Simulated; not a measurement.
## MoS2/WS2 (heterobilayer): band edges against the vacuum level

How far do hybrids and GW move each band edge of MoS2/WS2 (heterobilayer) on an absolute scale?

Calculated with an electronic-structure code; density functionals and G0W0, plane waves, PAW, Coulomb interaction cut off across the vacuum.

Report form: the programs' logs are mostly left out.

## Step 1: The structure

The cell holds 6 atoms: 1 Mo, 4 S and 1 W. Cell: a = 3.119 Å, b = 3.119 Å, c = 41.100 Å, α = 90.0°, β = 90.0°, γ = 120.0°. Regions: layer 1 (MoS2), 3 atoms (1 Mo and 2 S); layer 2 (WS2), 3 atoms (1 W and 2 S). Vacuum lies along c.

The structure was relaxed with PBEsol-D3(BJ). The runs that relaxed it are not among those shown. Spin-orbit coupling is left out unless a step names it. The default PAW set here is soft_2. Its files were made with PBE. The Coulomb interaction is cut off across the vacuum.

## Step 2: PBEsol, 9×9×1 mesh

Levels along a band path, at the cheap level, show where the edges lie and whether the meshes to come will hold them.

This step: DFT, PBEsol, plane waves, PAW.

input.yaml reads:

```yaml
crystal:
  lattice:
    - [3.1189453554, 0.0, 0.0]
    - [-1.5594726777, 2.7010859108, 0.0]
    - [0.0, 0.0, 41.1]
  atoms:
    - { symbol: Mo, position: [0.3333333333, 0.6666666667, 0.4289280435] }
    - { symbol: S, position: [0.6666666667, 0.3333333333, 0.4668420277] }
    - { symbol: S, position: [0.6666666667, 0.3333333333, 0.3908931614] }
    - { symbol: W, position: [0.6666666667, 0.3333333333, 0.5708338838] }
    - { symbol: S, position: [0.0, 0.0, 0.6091068386] }
    - { symbol: S, position: [0.0, 0.0, 0.5325908099] }
  periodic: [true, true, false]
kpoints:
  mp_grid: { grid: [9, 9, 1] }
  band_path:
    path:
      - [0, 0, 0]
      - [0.5, 0, 0]
      - [0.3333333333333, 0.3333333333333, 0]
      - [0, 0, 0]
    npoints: 10
hamiltonian:
  xc: pbesol
scf:
  occupations: { method: fermi_dirac, width: 0.02 }
  n_extra_bands: 6
output:
  eigenvalues: true
  write_density: true
  write_potential: true
  elf: true
  volumetric_format: npy
```

Launch:

```
$ dft run input.yaml --threads 3 --pin off --max-ram 92160MiB --backend cuda --events-out ev --progress --plain --runs-dir out --devices 1 --max-vram 13GiB  # rebuilt from the run's record
```

It took 6.6 s on 1 × NVIDIA H100 80GB HBM3 (shared by 6 runs) with 3 threads of AMD EPYC 7R13 (Zen 3), shared host; peak memory 1 GiB; 5.3 s of CPU time.

This step gave:

```yaml
filled_bands: 26
gap: 1.106 eV
valence_top_at: Γ
conduction_bottom_at: k = (0.167, 0.167, 0.000)
least_direct_gap: 1.815 eV
cell_height: 41.10 Å
thickness_between_outer_atoms: 8.969 Å
ionisation_potential_top_face: 5.090 eV
electron_affinity_top_face: 3.985 eV
```

The gap is indirect, with the least direct gap 0.71 eV higher.

Table of planar mean of the electrostatic potential energy by height above the sheet's middle:

| height above the sheet's middle (Å) | planar mean of the electrostatic potential energy (eV) |
| --- | --- |
| -11.0 | 0.0845 |
| -10.5 | 0.0846 |
| -10.0 | 0.0846 |
| -9.5 | 0.0846 |
| -9.0 | 0.0845 |
| -8.5 | 0.0844 |
| -8.0 | 0.0837 |
| -7.5 | 0.0801 |
| -7.0 | 0.0647 |
| -6.5 | -0.00853 |
| -6.0 | -0.353 |
| -5.5 | -2.13 |
| -5.0 | -9.41 |
| -4.5 | -13.9 |
| -4.0 | -13.0 |
| -3.5 | -16.2 |
| -3.0 | -24.8 |
| -2.5 | -19.7 |
| -2.0 | -12.4 |
| -1.5 | -14.1 |
| -1.0 | -11.8 |
| -0.5 | -3.74 |
| 0.0 | -1.44 |
| 0.5 | -4.11 |
| 1.0 | -12.2 |
| 1.5 | -14.3 |
| 2.0 | -12.7 |
| 2.5 | -19.7 |
| 3.0 | -23.8 |
| 3.5 | -16.3 |
| 4.0 | -13.3 |
| 4.5 | -14.1 |
| 5.0 | -9.55 |
| 5.5 | -2.29 |
| 6.0 | -0.520 |
| 6.5 | -0.177 |
| 7.0 | -0.104 |
| 7.5 | -0.0891 |
| 8.0 | -0.0855 |
| 8.5 | -0.0848 |
| 9.0 | -0.0847 |
| 9.5 | -0.0846 |
| 10.0 | -0.0845 |
| 10.5 | -0.0846 |
| 11.0 | -0.0846 |

## Step 3: HSE06, 9×9×1 mesh

The screened hybrid is the usual rung above semilocal functionals: a quarter of exact exchange, cut off beyond a few ångström.

This step: DFT, HSE06, plane waves, PAW.

input.yaml: that of step 2 with these lines changed.

```diff
@@ -17,11 +17,11 @@
     path:
-      - [0, 0, 0]
-      - [0.5, 0, 0]
-      - [0.3333333333333, 0.3333333333333, 0]
-      - [0, 0, 0]
-    npoints: 10
+      - [0.0, 0.0, 0.0]
+      - [0.5, 0.0, 0.0]
+      - [0.3333333333, 0.3333333333, 0.0]
+      - [0.1666666667, 0.1666666667, 0.0]
+    npoints: 1
 hamiltonian:
-  xc: pbesol
+  xc: hse06
 scf:
-  occupations: { method: fermi_dirac, width: 0.02 }
+  occupations: { method: fixed }
   n_extra_bands: 6
@@ -29,5 +29 @@
   eigenvalues: true
-  write_density: true
-  write_potential: true
-  elf: true
-  volumetric_format: npy
```

Run time: 36 s. Hardware: 1 × NVIDIA H100 80GB HBM3 (shared by 6 runs) with 3 threads; peak memory 1.9 GiB; 56 s of CPU time.

Numbers from this step:

```yaml
gap: 1.661 eV
valence_top_at: Γ
conduction_bottom_at: K
least_direct_gap: 2.266 eV
cell_height: 41.10 Å
thickness_between_outer_atoms: 8.969 Å
ionisation_potential_top_face: 5.473 eV
electron_affinity_top_face: 3.812 eV
exact_exchange_fraction: 0.25
```

The gap stands +0.55 eV against PBEsol, and the conduction bottom moves to (0.333, 0.333, 0.000).

## Step 4: G0W0@PBEsol, 303 bands, 9×9×1 mesh

G0W0 replaces the xc potential by the self-energy, built once from these orbitals. Only a window of levels is corrected, while the sums run over the empty bands that the input names.

This step: G0W0 on PBEsol, plane waves, PAW.

input.yaml: that of step 3 with these lines changed.

```diff
@@ -15,15 +15,11 @@
   mp_grid: { grid: [9, 9, 1] }
-  band_path:
-    path:
-      - [0.0, 0.0, 0.0]
-      - [0.5, 0.0, 0.0]
-      - [0.3333333333, 0.3333333333, 0.0]
-      - [0.1666666667, 0.1666666667, 0.0]
-    npoints: 1
 hamiltonian:
-  xc: hse06
+  xc: pbesol
 scf:
   occupations: { method: fixed }
-  n_extra_bands: 6
-output:
-  eigenvalues: true
+gw:
+  n_empty_bands: 277
+  ecut_chi: 50
+  qp_bands: [v2, c2]
+  qp_kpoints: band_edges
+  screening: { model: contour_deformation }
```

Elapsed: 32 s, on 1 × NVIDIA H100 80GB HBM3 (shared by 6 runs) with 3 threads; peak memory 1.8 GiB; 54 s of CPU time.

Numbers from this step:

```yaml
bands_summed: 303
plane_waves_in_the_screening_matrix: 269
g0w0_gap_on_the_mesh: 1.743 eV
k_of_the_valence_top: 0, 0, 0
k_of_the_conduction_bottom: 0.1111, 0.2222, 0
starting_gap_on_the_mesh: 1.182 eV
least_direct_g0w0_gap_on_the_computed_points: 2.499 eV
```

The gap on the mesh goes from 1.18 eV to 1.74 eV, a correction of +0.56 eV. Between the two edge states, bare exchange in place of the xc potential would open the gap by 4.93 eV, and correlation takes back 4.38 eV. The start differs from the 1.11 eV found before because this mesh misses an edge.

## Step 5: G0W0@PBEsol, 697 bands, 9×9×1 mesh

Bands and screening cutoff are moved together, since each hides the error of the other.

input.yaml: that of step 4 with these lines changed.

```diff
@@ -19,5 +19,6 @@
   occupations: { method: fixed }
+  convergence: { dr2_threshold: 1.0e-10 }
 gw:
-  n_empty_bands: 277
-  ecut_chi: 50
+  n_empty_bands: 671
+  ecut_chi: 90.0
   qp_bands: [v2, c2]
```

Elapsed: 80 s, on 1 × NVIDIA H100 80GB HBM3 (shared by 6 runs) with 3 threads; peak memory 3.2 GiB.

This step gave:

- bands summed: 697
- plane waves in the screening matrix: 717
- G0W0 gap on the mesh: 1.803 eV
- k of the valence top: 0, 0, 0
- k of the conduction bottom: 0.1111, 0.2222, 0
- starting gap on the mesh: 1.182 eV
- least direct G0W0 gap on the computed points: 2.485 eV

Against the run with 9×9×1 mesh, 277 empty bands, screening to 50 eV, the gap moves by +0.06 eV.

## Step 6: Edges on one scale

Energies in eV below the vacuum level of the top face. Times are wall times on 1 × NVIDIA H100 80GB HBM3 (shared by 6 runs) with 3 threads of AMD EPYC 7R13 (Zen 3), shared host, good to a factor of about two.

| level | mesh | ionisation potential | electron affinity | difference | time |
| --- | --- | --- | --- | --- | --- |
| PBEsol | 9×9×1 | 5.09 | 3.98 | 1.11 | 6.6 s |
| HSE06 | 9×9×1 | 5.47 | 3.81 | 1.66 | 36 s |
| G0W0@PBEsol, 303 bands | 9×9×1 | 4.83 | 3.09 | 1.74 | 32 s |
| G0W0@PBEsol, 697 bands | 9×9×1 | 5.16 | 3.36 | 1.80 | 80 s |

## Step 7: Outcome

```yaml
pbesol: IP 5.09 eV, EA 3.98 eV
hse06: IP 5.47 eV, EA 3.81 eV
g0w0_pbesol_697_bands_short_of_the_band_limit: IP 5.16 eV, EA 3.36 eV
estimated_g0w0_limit: IP 5.41 eV, EA 3.56 eV
known_limits: not at the basis limit; coarse mesh for a sheet; no spin-orbit coupling
```

From 303 to 697 bands the ionisation potential grows by +0.33 eV while the gap changes by +0.06 eV. A line in one over the bands estimates limits of 5.41 eV and 3.56 eV. The sheet has a dipole: the vacuum levels of its two faces differ (by 0.17 eV in one of the runs), so the bottom face's values shift. The 9×9×1 mesh misses a band edge: over a band path and the mesh of a run apart the PBEsol gap is 1.11 eV, so the G0W0 gap over the zone may lie about 0.08 eV below its value on the mesh. Absolute G0W0 levels, the valence edge above all, usually converge more slowly with bands than the gap, and all values hold for this one mesh. The mesh in the plane is coarse for a sheet; gap and any exciton binding can still move on denser ones. The many-body steps are scalar-relativistic: spin-orbit coupling is not in them.

[Paths, hosts, dates, memory and timing lines, banners, echoed tables and standing remarks are left out of the program output.]

[Logs are printed without paths, hosts, clocks, repeated set-up lines and the standing remarks that a program may print on its own settings, such as how far it seeks lower states.]

[Runs of the session that timed out or met a known fault of the program may be left out.]

[Cells called generated may have been cut or substituted from an entry of the Crystallography Open Database or the Materials Project.]

[Hosts, paths, dates, database ids (printed as entryN), source tags and the programs' standing remarks are cut or masked in the printed files.]
